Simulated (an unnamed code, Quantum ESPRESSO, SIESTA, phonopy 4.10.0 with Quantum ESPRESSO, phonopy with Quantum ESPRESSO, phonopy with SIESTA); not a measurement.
# Li3TeI (Pm-3m): converging finite-displacement phonons

Which setting is enough for the force constants of Li3TeI (Pm-3m)?

Method: DFT LDA, scalar-relativistic, plane waves, JTH PAW pseudopotentials (first level), in Quantum ESPRESSO 7.5.

The structure was built from a prototype and need not be the compound's stable phase.

## Step 1: The starting structure

The structure is cubic, space group Pm-3m (No. 221). Conventional cell: a = 5.643 Å, b = 5.643 Å, c = 5.643 Å, α = 90.00°, β = 90.00°, γ = 90.00°. Nearest to I lie 12 Li at 3.99 Å. Nearest to Te lie 6 Li at 2.82 Å. Nearest to Li lie 2 Te at 2.82 Å. Farther neighbours and most contacts between anions are not listed.

As a file:

```cif
data_structure
_symmetry_space_group_name_H-M 'P 1'
_symmetry_Int_Tables_number 1
_cell_length_a 5.6430
_cell_length_b 5.6430
_cell_length_c 5.6430
_cell_angle_alpha 90.000
_cell_angle_beta 90.000
_cell_angle_gamma 90.000
_cell_volume 179.69
loop_
_atom_site_label
_atom_site_type_symbol
_atom_site_fract_x
_atom_site_fract_y
_atom_site_fract_z
_atom_site_occupancy
I1 I 0.00000 0.00000 0.00000 1
Te2 Te 0.50000 0.50000 0.50000 1
Li3 Li 0.50000 0.50000 0.00000 1
Li4 Li 0.50000 0.00000 0.50000 1
Li5 Li 0.00000 0.50000 0.50000 1
```

## Step 2: A probe with smearing

A cheap run with smearing and empty bands tells whether the crystal has a gap, which sets the smearing width and the k meshes later on.

This step: DFT LDA, scalar-relativistic, plane waves, PAW; PAW set soft_1 (unnamed code).

Contents of input.yaml:

```yaml
crystal:
  lattice:
    - [5.643, 0.0, 0.0]
    - [0.0, 5.643, 0.0]
    - [0.0, 0.0, 5.643]
  atoms:
    - { symbol: I, position: [0.0, 0.0, 0.0] }
    - { symbol: Te, position: [0.5, 0.5, 0.5] }
    - { symbol: Li, position: [0.5, 0.5, 0.0] }
    - { symbol: Li, position: [0.5, 0.0, 0.5] }
    - { symbol: Li, position: [0.0, 0.5, 0.5] }
kpoints:
  mp_grid: { grid: [4, 4, 4] }
hamiltonian:
  xc: lda
  pseudopotentials: { kind: paw, paw: { folder: soft_1 }, xc_functional: pbe }
scf:
  occupations: { method: gaussian, width: 0.1 }
output:
  forces: true
  stress: true
  eigenvalues: true
```

On the command line:

```console
dft run input.yaml --threads 2 --pin off --max-ram 5120MiB --backend cpu --events-out ev --progress --plain --runs-dir out
```

Numbers of over 12 decimals in the logs are rounded to 6 here.

What it wrote:

```text
Engine: dft, x86_64-unknown-linux-gnu
Pseudopotentials: kind: paw
Pseudopotential: I, paw, valence charge 17, recommended cutoff 420 eV (normal), soft_1/I.paw
Pseudopotential: Te, paw, valence charge 16, recommended cutoff 420 eV (normal), soft_1/Te.paw
Pseudopotential: Li, paw, valence charge 3, recommended cutoff 420 eV (normal), soft_1/Li.paw
Functional definition: SPW92
  exchange = slater_x
  correlation = pw_c
Crystal: 5 atoms, lattice volume = 179.693 Å³
Basis set: ecut = 420 eV, 3431 PW (Γ)
Bands: 26, of which v1, the nominal top of the filled ones, is band 21 counted from 1 (20 counted from 0)
Symmetry: 48 space group operations
Space group: Pm-3m (ITA 221), of the structure as read, at distance tolerance 5.6e-5 Å
k-points: 10 of 64
Non-local potential: I, projectors of the file, l = 0: 2, l = 1: 2, l = 2: 2, l = 3: 1
Non-local potential: Te, projectors of the file, l = 0: 2, l = 1: 2, l = 2: 2, l = 3: 1
[...]
Σ components = -14792.237402   (vs F -14792.237402, Δ=0.00e0)
--- Forces (eV/Å), atoms counted from 1 ---
  atom   1  I      0.00000000    -0.00000000     0.00000000
  atom   2  Te     0.00000000    -0.00000000    -0.00000000
  atom   3  Li     0.00000000     0.00000000     0.00000000
  atom   4  Li     0.00000000    -0.00000000     0.00000000
  atom   5  Li     0.00000000    -0.00000000     0.00000000
  max |Σ_I F_I| component: 7.89e-29 eV/Å
--- Stress (GPa, compression-positive) ---
       -3.376000       0.000000       0.000000
        0.000000      -3.376000      -0.000000
        0.000000       0.000000      -3.376000
  P = ⅓ Tr σ = -3.3760 GPa (-33.760 kbar)
--- Band table (eV; the first three rows and the last of 10) ---
  k-point 0: bands = [... 17 lower, -0.3997, 0.6742, 0.6742, 0.6742, 3.2636, 4.9003, 4.9003, 7.6866]
  k-point 1: bands = [... 17 lower, -0.2539, 0.2568, 0.5284, 0.5284, 4.0690, 5.1091, 5.4163, 6.6847]
  k-point 2: bands = [... 17 lower, 0.0257, 0.0257, 0.2456, 0.2456, 5.3843, 5.5121, 5.6000, 5.9308]
  k-point 9: bands = [... 17 lower, -0.1769, -0.0569, -0.0569, -0.0569, 5.4709, 5.4709, 5.4709, 7.1072]
[key lines of the parts left out:]
SCF converged after 8 iterations
Free energy (F): -14792.237402 eV
Fermi energy:    2.038390 eV
```

Run time: 1.9 s. Hardware: 2 threads of Intel Xeon at 2.70GHz, shared host; peak memory 0.42 GiB; 3.1 s of CPU time.

Worked out from the results:

```yaml
pressure: -3.376 GPa
gap_on_the_k_mesh: 2.458 eV
volume_per_atom: 35.94 Å³
```

A gap of 2.5 eV opens on this mesh, so the crystal is taken as an insulator; the start stands at -3.4 GPa.

## Step 3: The level's own cell, Quantum ESPRESSO LDA

A level has its own equilibrium cell, which is sought here; levels that aren't relaxed below take the first one's cell. Plane waves with JTH PAW potentials: the basis doesn't move with the atoms and converges with the cutoff.

This step: DFT LDA, scalar-relativistic, plane waves, JTH PAW pseudopotentials (Quantum ESPRESSO 7.5).

Contents of relax.py:

```python
import os
import numpy as np
from ase.io import read, write
from ase.calculators.espresso import Espresso, EspressoProfile
from ase.constraints import FixSymmetry
from ase.optimize import BFGS
from ase.filters import FrechetCellFilter

def calculator(label):
    return Espresso(profile=EspressoProfile(command='mpirun -n 2 pw.x -nk 2', pseudo_dir=os.path.abspath('pseudo')), directory=label,
                    pseudopotentials={'I': 'I.upf', 'Te': 'Te.upf', 'Li': 'Li.upf'}, kpts=(4, 4, 4),
                    input_data=dict(ecutwfc=68.0, ecutrho=340.0, occupations='smearing', smearing='gaussian', degauss=0.002, conv_thr=1e-10,
                                    mixing_beta=0.7, electron_maxstep=200, tprnfor=True, tstress=True))

atoms = read('POSCAR')
atoms.set_constraint(FixSymmetry(atoms, symprec=1e-3))
atoms.calc = calculator('relax')
opt = BFGS(FrechetCellFilter(atoms), trajectory='relax.traj')
if not opt.run(fmax=0.002, steps=80):
    raise RuntimeError('relaxation not converged')
print('cell', atoms.cell.cellpar().round(4), 'volume per atom', round(atoms.get_volume() / len(atoms), 4))
```

Contents of POSCAR:

```
I  Te Li
 1.0000000000000000
     5.6429999999999998    0.0000000000000000    0.0000000000000000
     0.0000000000000000    5.6429999999999998    0.0000000000000000
     0.0000000000000000    0.0000000000000000    5.6429999999999998
 I   Te  Li 
   1   1   3
Direct
  0.0000000000000000  0.0000000000000000  0.0000000000000000
  0.5000000000000000  0.5000000000000000  0.5000000000000000
  0.5000000000000000  0.5000000000000000  0.0000000000000000
  0.5000000000000000  0.0000000000000000  0.5000000000000000
  0.0000000000000000  0.5000000000000000  0.5000000000000000
```

On the command line:

```console
python relax.py
```

What it wrote:

```text
[clock times left out]
Step          Energy          fmax
BFGS:    0   -10384.953975        0.751413
BFGS:    1   -10384.977975        0.739474
BFGS:    2   -10385.346853        0.478014
BFGS:    3   -10385.534449        0.132302
BFGS:    4   -10385.546869        0.026160
BFGS:    5   -10385.547353        0.001117
cell [ 5.132  5.132  5.132 90.    90.    90.   ] volume per atom 27.0321
```

Step by step:

```
step  energy less that of the first step (eV)  volume (Å³)
   1                                   0.0000       179.69
   2                                  -0.0240       178.54
   3                                  -0.3929       158.35
   4                                  -0.5805       140.44
   5                                  -0.5929       134.14
   6                                  -0.5934       135.16
```

```
conventional cell, symmetrised  before  after   change
                         a (Å)   5.643  5.132   -9.1 %
                         b (Å)   5.643  5.132   -9.1 %
                         c (Å)   5.643  5.132   -9.1 %
              volume (Å³/atom)   35.94  27.03  -24.8 %
```

Final coordinates:

```cif
data_structure
_symmetry_space_group_name_H-M 'P 1'
_symmetry_Int_Tables_number 1
_cell_length_a 5.1320
_cell_length_b 5.1320
_cell_length_c 5.1320
_cell_angle_alpha 90.000
_cell_angle_beta 90.000
_cell_angle_gamma 90.000
_cell_volume 135.16
loop_
_atom_site_label
_atom_site_type_symbol
_atom_site_fract_x
_atom_site_fract_y
_atom_site_fract_z
_atom_site_occupancy
I1 I 0.00000 0.00000 0.00000 1
Te2 Te 0.50000 0.50000 0.50000 1
Li3 Li 0.50000 0.50000 0.00000 1
Li4 Li 0.50000 0.00000 0.50000 1
Li5 Li 0.00000 0.50000 0.50000 1
```

Numbers from this step:

| Property | Result |
| --- | --- |
| volume per atom | 27.03 Å³ |

The cutoff is raised for this step, since the stress converges more slowly than the forces and a low one would shrink the cell.

## Step 4: Displaced cells, Quantum ESPRESSO LDA (own cell)

At the zone centre all cells move alike, so single atoms of the unit cell are moved, by 0.02 Å along the few directions that symmetry leaves unlike. A plane-wave run of another program serves as the yardstick of the series.

Contents of forces.py:

```python
import os
import numpy as np
from ase.io import read, write
from ase.calculators.espresso import Espresso, EspressoProfile
from glob import glob

def calculator(label):
    return Espresso(profile=EspressoProfile(command='mpirun -n 2 pw.x -nk 2', pseudo_dir=os.path.abspath('pseudo')), directory=label,
                    pseudopotentials={'I': 'I.upf', 'Te': 'Te.upf', 'Li': 'Li.upf'}, kpts=(4, 4, 4),
                    input_data=dict(ecutwfc=50.0, ecutrho=250.0, occupations='smearing', smearing='gaussian', degauss=0.002, conv_thr=1e-10,
                                    mixing_beta=0.7, electron_maxstep=200, tprnfor=True, tstress=False))

forces = []
for name in sorted(glob('POSCAR-*')):
    atoms = read(name, format='vasp')
    atoms.calc = calculator(name.replace('POSCAR', 'disp'))
    forces.append(atoms.get_forces())
    print(name, 'energy', round(atoms.get_potential_energy(), 6), 'eV  largest force', round(float(abs(forces[-1]).max()), 5), 'eV/A', flush=True)
np.save('forces.npy', np.array(forces))
```

Contents of POSCAR:

```
I  Te Li
 1.0000000000000000
     5.1319629000000013    0.0000000000000000    0.0000000000000000
     0.0000000000000000    5.1319629000000013    0.0000000000000000
     0.0000000000000000    0.0000000000000000    5.1319629000000013
 I   Te  Li 
   1   1   3
Direct
  0.0000000000000000  0.0000000000000000  0.0000000000000000
  0.5000000000000000  0.5000000000000000  0.5000000000000000
  0.5000000000000000  0.5000000000000000  0.0000000000000000
  0.5000000000000000  0.0000000000000000  0.5000000000000000
  0.0000000000000000  0.5000000000000000  0.5000000000000000
```

Contents of displace.py:

```python
import phonopy
from phonopy.interface.calculator import read_crystal_structure, write_supercells_with_displacements

cell, info = read_crystal_structure('POSCAR', interface_mode='vasp')
ph = phonopy.Phonopy(cell, supercell_matrix=[1, 1, 1], primitive_matrix='P')
ph.generate_displacements(distance=0.02)
write_supercells_with_displacements('vasp', ph.supercell, ph.supercells_with_displacements)
ph.save('phonopy_disp.yaml')
print(len(ph.supercells_with_displacements), 'displaced supercells of', len(ph.supercell), 'atoms')
```

On the command line:

```console
python displace.py
python forces.py
```

What it wrote:

```text
POSCAR-001 energy -10385.534514 eV  largest force 0.01644 eV/A
POSCAR-002 energy -10385.533324 eV  largest force 0.12055 eV/A
POSCAR-003 energy -10385.533981 eV  largest force 0.08575 eV/A
```

The largest force components lie between 0.016 and 0.12 eV/Å. The forces are taken at 50 Ry, well under the cutoff of the relaxation, so they carry a larger basis error.

## Step 5: From forces to phonons, Quantum ESPRESSO LDA (own cell)

Forces over shifts give the constants, symmetry fills in the rest, and the drift of the forces is removed so that the acoustic modes vanish at Γ.

Contents of phonons.py:

```python
import numpy as np
import phonopy

ph = phonopy.load('phonopy_disp.yaml', produce_fc=False, is_nac=False)
f = np.load('forces.npy')
ph.forces = f - f.mean(axis=1, keepdims=True)
ph.produce_force_constants()
ph.symmetrize_force_constants()
ph.run_qpoints([[0, 0, 0]])
print('THz', np.round(ph.qpoints.frequencies[0], 3))
ph.set_irreps([0, 0, 0], degeneracy_tolerance=0.05)
ph.show_irreps()
```

On the command line:

```console
python phonons.py
```

What it wrote:

```text
THz [-4.595 -4.595 -4.595 -4.589 -4.589 -4.589 -0.     0.     0.     1.603
  1.603  1.603 14.971 14.971 14.971]

-------------------------------
  Irreducible representations
-------------------------------
q-point: [0. 0. 0.]
Point group: m-3m
Point group at q-point: m-3m

Original rotation matrices:

     1         2         3         4         5         6
 --------  --------  --------  --------  --------  --------
  1  0  0  -1  0  0   0 -1  0   0  1  0  -1  0  0   1  0  0
  0  1  0   0 -1  0   1  0  0  -1  0  0   0 -1  0   0  1  0
  0  0  1   0  0 -1   0  0  1   0  0 -1   0  0  1   0  0 -1

     7         8         9        10        11        12
 --------  --------  --------  --------  --------  --------
  0  1  0   0 -1  0   1  0  0  -1  0  0   0 -1  0   0  1  0
 -1  0  0   1  0  0   0 -1  0   0  1  0  -1  0  0   1  0  0
  0  0  1   0  0 -1   0  0 -1   0  0  1   0  0 -1   0  0  1

    13        14        15        16        17        18
 --------  --------  --------  --------  --------  --------
 -1  0  0   1  0  0   0  1  0   0 -1  0   0  0  1   0  0 -1
  0  1  0   0 -1  0   1  0  0  -1  0  0   1  0  0  -1  0  0
  0  0 -1   0  0  1   0  0 -1   0  0  1   0  1  0   0 -1  0

    19        20        21        22        23        24
 --------  --------  --------  --------  --------  --------
  0  0  1   0  0 -1   0  0  1   0  0 -1   0  0  1   0  0 -1
  0 -1  0   0  1  0  -1  0  0   1  0  0   0  1  0   0 -1  0
  1  0  0  -1  0  0   0 -1  0   0  1  0  -1  0  0   1  0  0

    25        26        27        28        29        30
 --------  --------  --------  --------  --------  --------
  0  0 -1   0  0  1   0  0 -1   0  0  1   0  0 -1   0  0  1
  1  0  0  -1  0  0   0 -1  0   0  1  0  -1  0  0   1  0  0
  0 -1  0   0  1  0  -1  0  0   1  0  0   0  1  0   0 -1  0

    31        32        33        34        35        36
 --------  --------  --------  --------  --------  --------
  0  0 -1   0  0  1   0  1  0   0 -1  0   1  0  0  -1  0  0
[...]
37        38        39        40        41        42
 --------  --------  --------  --------  --------  --------
[...]
43        44        45        46        47        48
 --------  --------  --------  --------  --------  --------
[...]
Transformation matrix:

 1.000  0.000  0.000
 0.000  1.000  0.000
 0.000  0.000  1.000

Rotation matrices after transformation matrix:

     E         i        C4        S4       C4^2       sgh
 --------  --------  --------  --------  --------  --------
[...]
C4        S4       C4^2       sgh       C2        sgd
 --------  --------  --------  --------  --------  --------
[...]
C4^2       sgh       C2        sgd       C3        S6
 --------  --------  --------  --------  --------  --------
[...]
C2        sgd       C3        S6        C4        S4
 --------  --------  --------  --------  --------  --------
[...]
C3        S6        C2        sgd       C3        S6
 --------  --------  --------  --------  --------  --------
[...]
C4        S4        C3        S6        C4        S4
 --------  --------  --------  --------  --------  --------
[...]
0  1  0   0 -1  0   0  0  1   0  0 -1   0  0  1   0  0 -1
  1  0  0  -1  0  0   1  0  0  -1  0  0   0 -1  0   0  1  0

    C3        S6        C2        sgd       C3        S6
 --------  --------  --------  --------  --------  --------
  0 -1  0   0  1  0  -1  0  0   1  0  0   0 -1  0   0  1  0
  0  0  1   0  0 -1   0  0  1   0  0 -1   0  0 -1   0  0  1
 -1  0  0   1  0  0   0  1  0   0 -1  0   1  0  0  -1  0  0

    C2        sgd       C3        S6        C4        S4
 --------  --------  --------  --------  --------  --------
 -1  0  0   1  0  0   0  1  0   0 -1  0   1  0  0  -1  0  0
  0  0 -1   0  0  1   0  0 -1   0  0  1   0  0 -1   0  0  1
  0 -1  0   0  1  0  -1  0  0   1  0  0   0  1  0   0 -1  0

Character table:

  1 (  -4.595): Not found. Try adjusting tolerance value in IRREPS.
    ( 6,   0.0) ( 6, 180.0) ( 0,   0.0) ( 0,   0.0) ( 2, 180.0) ( 2,   0.0)
    ( 0,   0.0) ( 0,   0.0) ( 2, 180.0) ( 2,   0.0) ( 0,   0.0) ( 0,   0.0)
    ( 2, 180.0) ( 2,   0.0) ( 0,   0.0) ( 0,   0.0) ( 0,   0.0) ( 0,   0.0)
    ( 0,   0.0) ( 0,   0.0) ( 0,   0.0) ( 0,   0.0) ( 0,   0.0) ( 0,   0.0)
    ( 0,   0.0) ( 0,   0.0) ( 0,   0.0) ( 0,   0.0) ( 0,   0.0) ( 0,   0.0)
    ( 0,   0.0) ( 0,   0.0) ( 0,   0.0) ( 0,   0.0) ( 0,   0.0) ( 0,   0.0)
    ( 0,   0.0) ( 0,   0.0) ( 0,   0.0) ( 0,   0.0) ( 0,   0.0) ( 0,   0.0)
    ( 0,   0.0) ( 0,   0.0) ( 0,   0.0) ( 0,   0.0) ( 0,   0.0) ( 0,   0.0)

  7 (  -0.000): T1u
    ( 3,   0.0) ( 3, 180.0) ( 1,   0.0) ( 1, 180.0) ( 1, 180.0) ( 1,   0.0)
    ( 1,   0.0) ( 1, 180.0) ( 1, 180.0) ( 1,   0.0) ( 1, 180.0) ( 1,   0.0)
    ( 1, 180.0) ( 1,   0.0) ( 1, 180.0) ( 1,   0.0) ( 0,   0.0) ( 0,   0.0)
    ( 1, 180.0) ( 1,   0.0) ( 0,   0.0) ( 0,   0.0) ( 1,   0.0) ( 1, 180.0)
    ( 0,   0.0) ( 0,   0.0) ( 1, 180.0) ( 1,   0.0) ( 0,   0.0) ( 0,   0.0)
    ( 1,   0.0) ( 1, 180.0) ( 0,   0.0) ( 0,   0.0) ( 1,   0.0) ( 1, 180.0)
    ( 0,   0.0) ( 0,   0.0) ( 1, 180.0) ( 1,   0.0) ( 0,   0.0) ( 0,   0.0)
    ( 1, 180.0) ( 1,   0.0) ( 0,   0.0) ( 0,   0.0) ( 1,   0.0) ( 1, 180.0)

 10 (   1.603): T1u
[...]
13 (  14.971): T1u
    ( 3,   0.0) ( 3, 180.0) ( 1,   0.0) ( 1, 180.0) ( 1, 180.0) ( 1,   0.0)
    ( 1,   0.0) ( 1, 180.0) ( 1, 180.0) ( 1,   0.0) ( 1, 180.0) ( 1,   0.0)
    ( 1, 180.0) ( 1,   0.0) ( 1, 180.0) ( 1,   0.0) ( 0,   0.0) ( 0,   0.0)
    ( 1, 180.0) ( 1,   0.0) ( 0,   0.0) ( 0,   0.0) ( 1,   0.0) ( 1, 180.0)
    ( 0,   0.0) ( 0,   0.0) ( 1, 180.0) ( 1,   0.0) ( 0,   0.0) ( 0,   0.0)
    ( 1,   0.0) ( 1, 180.0) ( 0,   0.0) ( 0,   0.0) ( 1,   0.0) ( 1, 180.0)
    ( 0,   0.0) ( 0,   0.0) ( 1, 180.0) ( 1,   0.0) ( 0,   0.0) ( 0,   0.0)
    ( 1, 180.0) ( 1,   0.0) ( 0,   0.0) ( 0,   0.0) ( 1,   0.0) ( 1, 180.0)
```

Numbers from this step:

| Item | Value |
| --- | --- |
| highest optical zone-centre mode (no LO-TO term) | 499.4 cm⁻¹ |
| lowest optical zone-centre mode | -153.3 cm⁻¹ |

No LO-TO term; unit eigenvectors of the mass-weighted matrix. The modes at Γ (shares of kinetic energy by element, %) (negative means imaginary):

```
mode  frequency (cm⁻¹)  I %  Te %  Li %
   1            -153.3    0     0   100
   2            -153.3    0     0   100
   3            -153.3    0     0   100
   4            -153.1    5     1    94
   5            -153.1    5     1    94
   6            -153.1    5     1    94
   7               0.0   46    46     8
   8               0.0   46    46     8
   9               0.0   46    46     8
  10              53.5   49    48     3
  11              53.5   49    48     3
  12              53.5   49    48     3
  13             499.4    0     5    95
  14             499.4    0     5    95
  15             499.4    0     5    95
```

Displacements in mode 1 (-153.3 cm⁻¹), the largest set to 1:
```
I1   0.00  0.00  0.00
Te2  0.00  0.00  0.00
Li3 -0.05 -0.07  0.00
Li4  0.05  0.00 -1.00
Li5  0.00  0.07  1.00
```

Displacements in mode 12 (53.5 cm⁻¹), the largest set to 1:
```
I1   0.00 -0.27  1.00
Te2  0.00  0.27 -0.99
Li3  0.00 -0.12 -0.92
Li4  0.00  0.24  0.43
Li5  0.00 -0.12  0.43
```

The lowest optical mode at Γ is imaginary, 153i cm⁻¹.

## Step 6: Displaced cells, basis TZP

Each added shell lets the density follow the moving atom better, at a higher cost. Strictly confined atomic orbitals (TZP) keep the basis small; forces then carry an error of the basis and a ripple from the real-space grid.

This step: DFT LDA, numerical atomic orbitals (TZP), PseudoDojo norm-conserving pseudopotentials converted to PSML (SIESTA 5.4.2).

Contents of forces.py:

```python
import os
import numpy as np
from ase.io import read, write
from ase.units import Rydberg
from ase.calculators.siesta import Siesta
from ase.calculators.siesta.parameters import Species
from glob import glob

def calculator(label):
    return Siesta(label='siesta', directory=label, command='mpirun -n 2 siesta < PREFIX.fdf > PREFIX.out', xc='PW92', basis_set='TZP',
                  energy_shift=0.002 * Rydberg, mesh_cutoff=800 * Rydberg, spin='non-polarized', pseudo_path=os.path.abspath('pseudo'), symlink_pseudos=True,
                  species=[Species(symbol=e, basis_set='TZP', pseudopotential=e + '.psml') for e in ['I', 'Te', 'Li']],
                  fdf_arguments={'kgrid.MonkhorstPack': ['6 0 0 0.0', '0 6 0 0.0', '0 0 6 0.0'], 'SCF.DM.Tolerance': 1e-6, 'MaxSCFIterations': 200, 'SCF.MustConverge': True,
                                 'ElectronicTemperature': '0.01 eV', 'SCF.Mixer.Weight': 0.2, 'SCF.Mixer.History': 8, 'Diag.ParallelOverK': True, 'PAO.Polarization.NonPerturbative': True,
                                 'Grid.CellSampling': ['0.5 0.5 0.0', '0.5 0.0 0.5', '0.0 0.5 0.5']})

forces = []
for name in sorted(glob('POSCAR-*')):
    atoms = read(name, format='vasp')
    atoms.calc = calculator(name.replace('POSCAR', 'disp'))
    forces.append(atoms.get_forces())
    print(name, 'energy', round(atoms.get_potential_energy(), 6), 'eV  largest force', round(float(abs(forces[-1]).max()), 5), 'eV/A', flush=True)
np.save('forces.npy', np.array(forces))
```

POSCAR is that of step 4.

displace.py is that of step 4.

On the command line:

```console
python displace.py
python forces.py
```

What it wrote:

```text
POSCAR-001 energy -3786.393896 eV  largest force 0.01673 eV/A
POSCAR-002 energy -3786.392641 eV  largest force 0.12821 eV/A
POSCAR-003 energy -3786.393326 eV  largest force 0.09165 eV/A
```

The largest force components lie between 0.017 and 0.13 eV/Å.

(Continued in part 2 of 3.)

[Host names and launcher messages were left out of these logs when they were recorded.]

[Logs are printed without paths, hosts, clocks, repeated set-up lines and the standing remarks that a program may print on its own settings, such as how far it seeks lower states.]

[Hosts, paths, dates, database ids (printed as entryN), source tags and the programs' standing remarks are cut or masked in the printed files.]
